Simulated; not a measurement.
# Conducting channels and ballistic resistance of a three-atom chromium wire along [100]

## Problem

A metal wire a few atoms thick is the limiting case of an interconnect. Even without defects or lattice vibrations it has a resistance, because only a limited number of electron states can carry current through it. Consider a perfect, free-standing chromium wire along [100], with three atoms in each period. The ballistic conductance of bulk chromium per unit area has been computed and is to be scaled down to this wire.

| quantity | symbol | value | unit | origin |
| --- | --- | --- | --- | --- |
| atoms per cell | n | 3 | – | from the cell |
| period along the wire | P | 2.874 | Å | from the cell |
| volume per atom of bulk Cr | V_a | 11.99 | Å³ | from the bulk cell |
| bulk ballistic conductance per area normal to Cr(100) | G/A | 1.235 | 10¹⁵ S/m² | computed [1] |
| largest error estimate of the wire's channel count | δ_M | 1.8 | % | computed [2] |
| largest error estimate of the bulk conductance (mostly its k mesh) | δ_G | 6.0 | % | computed [1] |

[1] Computed: unnamed code, plane-wave DFT, PBE, PAW files; ballistic transport by layer matching (Landauer), zero bias.

[2] Computed: unnamed code, DFT PBE, plane waves, PAW; channels and complex bands of a perfect chain.

Constants: G_0 = 7.7481×10⁻⁵ S.

(a) Show that every open channel conducts e²/h per spin, whatever its velocity.

(b) Relate the number of channels to the Fermi surface, and hence to the bulk conductance per area.

(c) Find the wire's cross-section, its channel count per spin, its ballistic resistance and its current at a bias of 10 mV.

(d) Estimate what the edge of the wire does to the count, and judge whether bulk scaling can be trusted at this thickness.

## Solution

### One channel: the velocity cancels

Take one band E(k) of a wire, for one spin. Right-moving states are filled from the left contact with occupation f_L, left-moving states from the right contact with f_R. A state with velocity v_z = (1/ħ) dE/dk carries the current e v_z per unit length. The right-moving states number dk/2π per unit length, which in energy is

dk/2π = dE/(2πħ v_z) = dE/(h v_z).

The net current is therefore

I = e ∫ v_z (f_L − f_R) dE/(h v_z) = (e/h) ∫ (f_L − f_R) dE = (e²/h) V.

The last step holds if the channel is open over the whole energy window in which f_L and f_R differ. With M_S channels per spin and two spins,

G = G₀ M_S, G₀ = 2e²/h.

If the spins have unlike counts, M_S is their mean.

### Many channels: the projected Fermi surface

In a wide conductor of cross-section A, periodic boundary conditions allow one transverse wavevector per area (2π)²/A. Each gives one channel for every right-moving state it has at the Fermi energy. Summing over transverse wavevectors gives

M_S = A S_⊥/(2π)²,

where S_⊥ is the area of the right-moving half of the Fermi surface projected along the current, with overlapping sheets counted separately. The bulk conductance per area is then G/A = G₀ S_⊥/(2π)², so that

M_S = (G/A) A/G₀.

The approximation is to use this for a thin wire, where the transverse wavevectors are no longer dense.

### Cross-section, count and resistance

The wire has no sharp edge. Its cross-section is taken as the bulk volume of its atoms divided by the period:

A = nV_a/P = 3 × 11.99 Å³/2.874 Å = 12.52 Å².

A disc of this area has the radius

R = √(A/π) = √(12.52 Å²/π) = 1.996 Å,

and the diameter

D = 2 × 1.996 Å × 0.1 nm/Å = 0.399 nm.

With 1 Å² = 10⁻²⁰ m², the count per spin is

M_S = (1.235×10¹⁵ S/m² × 12.52×10⁻²⁰ m²)/(7.7481×10⁻⁵ S) = 2.00.

That this is a whole number is an accident; nothing in the scaling requires it. The resistance is

R_S = 1/(G₀M_S) = 1/(7.7481×10⁻⁵ S × 2.00) = 6450 Ω,

and the current at 10 mV is

I = 7.7481×10⁻⁵ S × 2.00 × 0.01 V × 10⁶ µA/A = 1.55 µA.

### What the edge does

Free electrons show the size of the edge terms. Their projected Fermi surface is a disc, so M_S = A k_F²/4π.

For hard walls around a rectangle a × b, the transverse wavevectors are (πm/a, πj/b) with m, j ≥ 1. Each sits at the centre of a cell of area π²/ab. These cells fill a quarter disc less a strip along each axis:

M_hard ≈ (ab/π²) [πk_F²/4 − πk_F/2a − πk_F/2b] = A k_F²/4π − L k_F/4π,

where L = 2(a + b) is the perimeter. The wall removes L k_F/4π channels.

It also removes electrons. At each k_z the transverse wavevector reaches √(k_F² − k_z²), so the number of electrons per length, for both spins, is

N = 2 ∫ (dk_z/2π) M_hard(√(k_F² − k_z²)) = A k_F³/3π² − L k_F²/8π,

with k_z running from −k_F to k_F. To keep the wire neutral, the wall must move outwards by a distance d such that

L d k_F³/3π² = L k_F²/8π, hence d = 3π/(8k_F).

This spill-out returns L d k_F²/4π = 3L k_F/32 channels, about 1.2 times the loss.

For a disc, L = 2πR and M_S = k_F²R²/4, so the loss is k_F R/2 = √M_S, here about 1.4 channels per spin. The gain is about 1.7. Each term is nearly as large as the count itself, and only their near cancellation leaves the bulk estimate standing. The condition A ≫ λ_F² tells the same: with λ_F = 2π/k_F it becomes M_S ≫ π, which this wire does not meet.

### Against the wire's own bands

| quantity | by hand | reference | unit | hand value less reference |
| --- | --- | --- | --- | --- |
| channels per spin, bulk scaling | 2.00 | 2.64 (a) | – | −0.640 (−24 %) |

(a) Full calculation, as in [2].

The reference is a density-functional (PBE) calculation of the wire itself, not a measurement. Bulk scaling gives 0.640 channels per spin too few, or roughly 1.3 channels over both spins. Since resistance goes as 1/M_S, the fuller count puts it near 4.9 kΩ.

The reference is not a whole number because it is averaged over the two spins and over the thermal window at 300 K. At zero temperature the mean of two whole numbers could only be a multiple of one half. The reference lies further from any such value than its error estimate, so at least one band edge falls within the thermal window.

The error of the bulk conductance, 6.0 %, is worth about 0.12 channels and cannot explain the miss. Two other causes can:

- **The edge.** The count goes as R², so moving the edge outwards by about 0.3 Å would close the gap. No definition of the cross-section is that sharp for three atoms. The free-electron edge terms leave a net gain of about 0.3, which has the right sign, but for d-like channels in so thin a wire this is only an indication.
- **The d bands and magnetism.** The bulk value belongs to non-magnetic chromium, whose Fermi level lies near a deep minimum of the d density of states. The wire is ferrimagnetic in the full calculation, with the moment of one atom opposed to those of the other two, and its atoms have few neighbours. Both effects rearrange the d bands and can bring more of them to the Fermi level. This argues for an undercount but does not give its size.

The reference has a doubt of its own. Chromium neighbours tend to align their moments antiparallel, and a cell of one period cannot hold a magnetic order with a longer repeat. Such an order could change the count.

The wire thus has about two channels per spin by bulk scaling and between two and three by its own bands. The scaling gives the order of the resistance, but not which channels are open.

### Where the formula holds

- **Size:** the cross-section must be much larger than λ_F². Below that, the count moves in whole steps and has to come from the wire's own bands.
- **Temperature and bias:** k_BT and eV must be small against the distance from the Fermi level to the nearest band edge. Otherwise the count is an average over energy, as it is here at 300 K.
- **Length and disorder:** the wire must be shorter than the electron mean free path. Within that range the resistance does not depend on length. In longer wires scattering adds a resistance that grows with length, and at low temperature disorder can localise the electrons.
- **Coupling:** the contacts must feed every channel without reflection. With poorer contacts each channel conducts only its transmitted fraction of e²/h, and the resistance rises.

Wall times in the study that this comes from, which may hold more runs than are used here (cutoff 420 eV), on shared hosts:

| run | level | formula | atoms | k-mesh | hardware | wall time |
| --- | --- | --- | --- | --- | --- | --- |
| cell relaxation | PBE, spin-polarised | Cr | 3 | 1×1×29 | 8 threads of Arm Neoverse V1 | 23 s |
| SCF, transmission, bands and DOS | PBE, spin-polarised | Cr | 3 | 1×1×28 | 8 threads of Arm Neoverse V1 | 95 s |
| SCF and transmission | PBE | Cr2Ir | 30 | 13×13×1 | 4 threads of AMD EPYC 9R45 (Zen 5) | 92 s |
